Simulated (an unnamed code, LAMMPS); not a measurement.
# Li+ FSI- in trimethyl phosphate and acetonitrile at 400 K (155 atoms): cost and accuracy of settings, part 4 of 4

One fixed geometry of Li+ FSI- in trimethyl phosphate and acetonitrile at 400 K (155 atoms) is solved on a ladder of settings. A setting counts as converged where the r.m.s. difference of forces stays under 1 % of the r.m.s. force.

unnamed code; Kohn-Sham DFT, PBE+D4, PAW (set soft_2), plane waves.

The cell: 35 C, 24 O, 5 P, 75 H, 11 N, 2 S, 2 F and 1 Li. The network of contacts between molecules at the start is that of the classical potential that made the cell. The density was typed from a rule of thumb and may lie off the real one at this temperature. The Brillouin zone is sampled at Γ only, in a cell whose shortest periodic width is 13 Å.

So far. Step 10 (Charge -1 (spin polarised)): Forces differ from the reference by 73 meV/Å r.m.s., 6.8 % of their size. It took 1.7 times the reference's time (shared host, so rough). The charged cell sits on a uniform background, and 2 levels, counted over both spins, are partly filled, with a moment of 0.00 μB; smearing, self-interaction or a start without moments can each leave the charge so. Step 11 (A repeat): Forces differ from the reference by 0.001 meV/Å r.m.s., 1.0e-4 % of their size.

**13. The reference in detail**

With the settings judged, the reference run is read for its physics.

Neighbours are counted within 1.34 Å (H-C), 1.85 Å (C-C), 1.73 Å (C-O), 1.62 Å (C-N), 2.08 Å (O-P), 1.88 Å (O-S), 2.27 Å (O-Li), 1.98 Å (N-S), 2.62 Å (N-Li), 1.98 Å (F-S).

Length of the force by element and coordination:

```csv
element,coordination,atoms,mean length of the force (eV/Å),spread,least,most
C,all,35,2.37,0.934,0.411,4.44
C,2,10,2.34,1.21,0.411,4.32
C,4,25,2.38,0.798,0.922,4.44
F,all,2,0.886,0.0773,0.809,0.964
H,all,75,1.06,0.625,0.219,3.50
Li,all,1,0.467,0,0.467,0.467
N,all,11,1.72,0.855,0.389,2.95
N,1,8,1.78,0.890,0.389,2.95
N,2,3,1.55,0.730,0.521,2.09
O,all,24,1.74,0.758,0.443,3.30
O,1,7,1.37,0.416,0.876,2.14
O,2,17,1.89,0.813,0.443,3.30
P,all,5,1.92,0.400,1.55,2.46
S,all,2,4.69,0.646,4.05,5.34
```

Löwdin charges by element and coordination (they lack the spilled electrons, 0.052 e an atom on average):

| element | coordination | atoms | mean charge (e) | spread | least | most |
| --- | --- | --- | --- | --- | --- | --- |
| C | all | 35 | -0.167 | 0.278 | -0.507 | 0.278 |
| C | 2 | 10 | 0.238 | 0.0205 | 0.213 | 0.278 |
| C | 4 | 25 | -0.329 | 0.126 | -0.507 | -0.214 |
| F | all | 2 | -0.413 | 0.031 | -0.444 | -0.382 |
| H | all | 75 | 0.221 | 0.0262 | 0.175 | 0.279 |
| Li | all | 1 | 0.759 | 0 | 0.759 | 0.759 |
| N | all | 11 | -0.280 | 0.172 | -0.822 | -0.202 |
| N | 1 | 8 | -0.223 | 0.0136 | -0.252 | -0.202 |
| N | 2 | 3 | -0.430 | 0.277 | -0.822 | -0.234 |
| O | all | 24 | -0.621 | 0.123 | -0.850 | -0.511 |
| O | 1 | 7 | -0.767 | 0.0438 | -0.823 | -0.703 |
| O | 2 | 17 | -0.561 | 0.0899 | -0.850 | -0.511 |
| P | all | 5 | 2.12 | 0.0276 | 2.07 | 2.15 |
| S | all | 2 | 2.39 | 0.0086 | 2.39 | 2.40 |

Density of states as counts of states in windows of 1 eV (from the Fermi level), total and the larger projections:

```csv
from (eV),to (eV),total,C p,H s,N p
-10,-9,15.8,4.4,1.9,0.2
-9,-8,37.6,14.5,5.1,0.5
-8,-7,61.4,28.8,12.1,1.2
-7,-6,43.6,19.0,8.3,1.3
-6,-5,22.4,4.2,2.2,3.2
-5,-4,68.3,15.3,7.3,19.7
-4,-3,63.3,11.6,5.8,11.5
-3,-2,13.8,0.7,0.9,0.7
-2,2,0.0,0.0,0.0,0.0
2,3,6.5,1.8,1.4,1.3
3,4,44.0,12.2,6.7,8.7
4,5,40.8,9.0,7.3,5.0
```

The curve was stored every 0.100 eV, coarse against its broadening of 0.08 eV, so these counts are rough.

Between -26 and -10 eV lie 136 more states.

Not all projections were asked for or kept, so they needn't add up to the total.

The levels nearest the highest filled one (over half full), pooled over k-points and spins:

| level less the highest filled one (eV) | occupation |
| --- | --- |
| -0.459 | 2 |
| -0.455 | 2 |
| -0.361 | 2 |
| -0.130 | 2 |
| -0.0469 | 2 |
| 0 | 2 |
| 4.77 | 0 |
| 5.11 | 0 |
| 5.28 | 0 |
| 5.48 | 0 |
| 5.50 | 0 |
| 5.59 | 0 |

Valence density in the ab plane at fractional z = 0.307, with atoms of C and O and P and S and N and H within 0.2 Å of it. It is the smooth field of the valence electrons, not physical close to the nuclei.

Ten steps, logarithmic in the rise over the least value, from '0' (0.0 e/Å³) to '9' (5.2 e/Å³), each cell a mean:
```
200000011000000000000000000112479974
111110000000000000000011100011235542
134442100000000000001122210000111111
357765210000011110012344321001110001
367775310001233321012455421011110001
245553100002356531012454321000000001
012221000011356531001122110000000000
000000122221123210000000000000000000
001112345542100000000000000000000000
023444567653100000000000000111100000
124566667642100000000000012343310000
023456656542000000000000124676531000
112235677531000000000000136898631000
443235788742000123321000135787421012
776435788742001246653100012343210024
776323455421123457765310000111111124
443211122111257877776420001234443112
110001111001369986565320001356765311
000012342111357764322100002467776531
000013565322345554321100012466666431
000013566543454345432100013566433210
000013577644455555443200012444333321
100013567533333333332100001223467753
200001234311111111110000000123579985
```
Columns run along a (12.6 Å), rows up along b (12.6 Å). Atoms in or near the plane, at fractional coordinates: C at (0.84, 0.23), O at (0.91, 0.00), C at (0.51, 0.32), P at (0.42, 0.14), S at (0.20, 0.53), C at (0.09, 0.82), N at (0.78, 0.47), H at (0.39, 0.74).

Electrostatic potential energy in the ab plane at fractional z = 0.307, with atoms of C and O and P and S and N and H within 0.2 Å of it. With pseudopotentials it is smooth inside the atoms' cores, unlike the true potential.

Ten even steps from '0' (-43 eV) to '9' (6 eV), each cell a mean:
```
999999999999999999999999999999962259
999999999999999999999999999999999999
998789999999999999999999999999999999
972027999999999999999999999999999999
961017999999999999999988999999999999
987678999999964799999999999999999999
999999999999952699999999999999999999
999999999999999999999999999999999999
999999988899999999999999999999999999
999998654689999999999999999999999999
999874100379999999999999999999999999
999973010278999999999999998546899999
999987423689999999999999996001799999
999988400489999999999999998435899999
657988400499999987789999999999999999
657999877999999872016999999999999999
999999999999995441016899999999889999
999999999999971026678899999974237999
999999889999974468899999999861005899
999998558998741026899999999875357899
999999754788610004899999999877888999
999998610588751126899999999998889999
999999865789987788999999999998876689
999999998999999999999999999998840039
```
Columns run along a (12.6 Å; values clipped at the 3rd and 97th percentile), rows up along b (12.6 Å). Atoms in or near the plane, at fractional coordinates: C at (0.84, 0.23), O at (0.91, 0.00), C at (0.51, 0.32), P at (0.42, 0.14), S at (0.20, 0.53), C at (0.09, 0.82), N at (0.78, 0.47), H at (0.39, 0.74).

Mean Löwdin charges: C -0.17, F -0.41, H +0.22, Li +0.76, N -0.28, O -0.62 e (they miss 1.7 % of the electrons, so they add up to more than the cell's charge).

**14. Structure statistics**

Bonds and neighbours are counted at the geometry of the runs.

Density 1.07 g/cm³, 12.94 Å³ an atom.

Pair distribution functions g(r), in bins of 0.2 Å:

```
r (Å)  total   H-H    H-C   H-O   H-N   H-P   H-F
 1.00   2.40  0.00  11.00  0.00  0.00  0.00  0.00
 1.20   2.27  0.00   8.10  0.00  0.00  0.00  0.00
 1.40   1.00  0.00   0.00  0.00  0.00  0.00  0.00
 1.60   0.77  0.83   0.00  0.00  0.00  0.00  0.00
 1.80   1.36  5.83   0.00  0.00  0.00  0.00  0.00
 2.00   0.81  0.08   0.95  3.79  0.00  0.00  0.00
 2.20   0.51  0.30   1.11  0.97  0.00  0.00  0.00
 2.40   0.31  0.05   0.00  0.61  0.52  0.00  0.00
 2.60   1.09  0.91   0.05  1.29  0.43  2.87  2.34
 2.80   0.60  0.57   0.31  1.12  1.62  1.93  0.69
 3.00   0.83  0.58   0.47  0.99  1.67  2.91  1.78
 3.20   0.98  0.85   0.83  1.01  3.12  1.04  1.04
 3.40   0.88  0.61   0.89  1.12  0.77  2.56  0.48
 3.60   0.89  0.72   1.26  0.69  0.98  1.00  0.43
 3.80   1.03  0.98   1.05  1.18  0.80  0.75  0.76
 4.00   1.11  1.11   1.07  1.67  0.48  1.21  0.34
 4.20   1.06  1.30   0.72  1.41  0.87  0.96  0.90
 4.40   1.21  1.17   1.50  1.19  1.50  1.31  0.81
 4.60   1.08  1.03   1.21  1.12  0.87  1.10  1.25
 4.80   1.09  1.23   1.31  0.95  0.63  1.01  1.12
 5.00   1.15  1.21   1.29  0.98  0.93  1.54  0.64
 5.20   0.95  0.95   1.05  0.83  0.93  0.70  1.37
 5.40   1.05  1.09   0.99  0.81  1.02  0.80  0.73
 5.60   0.99  1.10   0.86  1.06  0.95  0.54  0.67
 5.80   0.95  1.11   1.05  0.89  0.95  0.76  1.11
 6.00   0.99  0.94   1.01  1.04  1.00  1.47  1.18
 6.20   0.91  0.89   0.77  0.92  0.76  0.78  1.25
```

Bonds by pair of elements; cutoffs follow the first minimum of g(r), held within bounds set by covalent radii, and pairs that aren't listed don't count as bonded:

```
pair A-B  cutoff (Å)  bonds  mean length (Å)  spread (Å)  shortest (Å)  B about A  A about B
     H-C        1.34     75             1.09       0.032          1.01          1       2.14
     C-C        1.85     10             1.48       0.033          1.42      0.571      0.571
     C-O        1.73     15             1.42        0.03          1.37      0.429      0.625
     C-N        1.62     10             1.16       0.016          1.14      0.286      0.909
     O-P        2.08     20             1.58        0.06          1.45      0.833          4
     O-S        1.88      4             1.45       0.019          1.43      0.167          2
    O-Li        2.27      2             2.03       0.122          1.91      0.083          2
     N-S        1.98      2             1.56       0.036          1.52      0.182          1
    N-Li        2.62      2             2.20       0.044          2.16      0.182          2
     F-S        1.98      2             1.61       0.024          1.59          1          1
```

How many atoms have how many bonded neighbours:

| element | mean | 1 | 2 | 4 |
| --- | --- | --- | --- | --- |
| C | 3.43 | 0 | 10 | 25 |
| F | 1 | 2 | 0 | 0 |
| H | 1 | 75 | 0 | 0 |
| Li | 4 | 0 | 0 | 1 |
| N | 1.27 | 8 | 3 | 0 |
| O | 1.71 | 7 | 17 | 0 |
| P | 4 | 0 | 0 | 5 |
| S | 4 | 0 | 0 | 2 |

With the cutoffs above, 71 % of C atoms have 4, all F atoms have 1, all H atoms have 1 and all Li atoms have 4 bonded neighbours.

A closer look about Li155, the only Li atom: 13 atoms, nearest first, numbered in the order of the input, with positions taken from that point.

```
 atom      x      y      z  distance (Å)  bonds  Löwdin charge (e)     Fx     Fy  Fz (eV/Å)
Li155   0.00   0.00   0.00          0.00      4               0.76   0.25  -0.20      -0.33
  O38  -1.17  -1.03   1.10          1.90      2              -0.85  -1.28  -1.06       1.43
  O89   0.54  -1.46  -1.49          2.15      2              -0.75   0.79  -0.41      -0.84
 N115   1.83   0.34   1.10          2.16      2              -0.23   0.16   0.72       1.91
  N97   0.19   1.81  -1.31          2.25      2              -0.23   0.01  -0.49      -0.16
 C114   1.89   0.76   2.20          3.00      2               0.27  -0.54  -0.86      -1.95
  C96   0.40   1.93  -2.45          3.15      2               0.28   0.19   0.60      -1.02
  H29  -2.08   2.51   0.06          3.26      1               0.19   1.37  -0.45       0.79
  S87   1.84  -1.77  -2.12          3.32      4               2.39  -1.69   2.57       2.63
  F90   2.76  -1.70  -0.83          3.34      1              -0.38   0.71  -0.61      -0.20
  P37  -1.91  -2.01   2.01          3.42      4               2.12   0.45   0.75      -1.35
 H154   3.17   1.25  -0.87          3.51      1               0.23   0.57   0.19      -0.38
  H31  -2.82   1.79  -1.43          3.63      1               0.20   0.15   0.39       0.69
```

The column of bonds counts only the pairs H-C within 1.34 Å, C-C within 1.85 Å, C-O within 1.73 Å, C-N within 1.62 Å, O-P within 2.08 Å, O-S within 1.88 Å, O-Li within 2.27 Å, N-S within 1.98 Å, N-Li within 2.62 Å, F-S within 1.98 Å; other neighbours, such as metal atoms beside each other in a compound, aren't counted, and periodic images can show an atom twice.

**15. Results**

```yaml
free_energy_per_atom: -227.2561 eV/atom
pressure: 0.7527 GPa
r_m_s_force_component: 1.072 eV/Å
spacing_of_highest_filled_and_lowest_empty_level: 4.769 eV
wall_time_of_the_7_dft_runs: 1.7 min
```

Tightening the reference moves its forces by 0.0021 % with the preset high at the same cutoff, within the tolerance. No finished run tests a higher cutoff or a denser k-mesh on its own, so convergence there is open. Of the other numerical variants, cutoff 200 eV (59 %) lies over 1 %. Functional BLYP+D4 (13 %) is in doubt, since the dispersion model switches parameters near this geometry. The change to functional PBEsol+D4 moves the forces by 125 meV/Å r.m.s. (12 %). Left aside here: functional BLYP+D4 (141 meV/Å).

Between filled and empty levels lie 4.77 eV (at Γ alone); a semilocal functional tends to put such gaps too low. In a disordered cell it changes from sample to sample and from frame to frame. With the cutoffs above, 71 % of C atoms have 4, all F atoms have 1, all H atoms have 1 and all Li atoms have 4 bonded neighbours.

Caveats: In the spin-polarised runs the search for a state of lower energy was switched off. The force components of 1.1 eV/Å r.m.s. reflect the temperature of the frame as well as the gap between the generating potential and DFT, above all in bond lengths inside molecules. The program warns that the dispersion model switches its C6 values near this geometry, which can put artefacts into forces and pressure. The pressure of a single frame lacks the kinetic term. Charged cells carry a uniform neutralising background, with no correction for images.

Measured cost of this study's runs, whether or not they are used above (LiP5H75C35S2N11O24F2, 155 atoms), on shared hosts:

| program | run | level | charge | k-mesh | cutoff | hardware | runs | wall time |
| --- | --- | --- | --- | --- | --- | --- | --- | --- |
| unnamed code | SCF and DOS | PBE+D4 | 0 | 1×1×1 | 420 eV | 8 threads of Intel Xeon Platinum 8488C (Sapphire Rapids) | 2 | 14 to 16 s each |
| unnamed code | SCF and DOS (altered settings) | PBE+D4 | 0 | 1×1×1 | 200 eV | 8 threads of Intel Xeon Platinum 8488C (Sapphire Rapids) | 1 | 6.7 s |
| unnamed code | SCF and DOS | BLYP+D4 | 0 | 1×1×1 | 420 eV | 8 threads of Intel Xeon Platinum 8488C (Sapphire Rapids) | 1 | 14 s |
| unnamed code | SCF and DOS | PBEsol+D4 | 0 | 1×1×1 | 420 eV | 8 threads of Intel Xeon Platinum 8488C (Sapphire Rapids) | 1 | 14 s |
| unnamed code | SCF and DOS | PBE+D4, spin-polarised | -1 | 1×1×1 | 420 eV | 8 threads of Intel Xeon Platinum 8488C (Sapphire Rapids) | 1 | 24 s |
| unnamed code | SCF and DOS (altered settings) | PBE+D4 | 0 | 1×1×1 | 420 eV | 8 threads of Intel Xeon Platinum 8488C (Sapphire Rapids) | 1 | 14 s |

[Logs are printed without paths, hosts, clocks, repeated set-up lines and the standing remarks that a program may print on its own settings, such as how far it seeks lower states.]

[Hosts, paths, dates, database ids (printed as entryN), source tags and the programs' standing remarks are cut or masked in the printed files.]
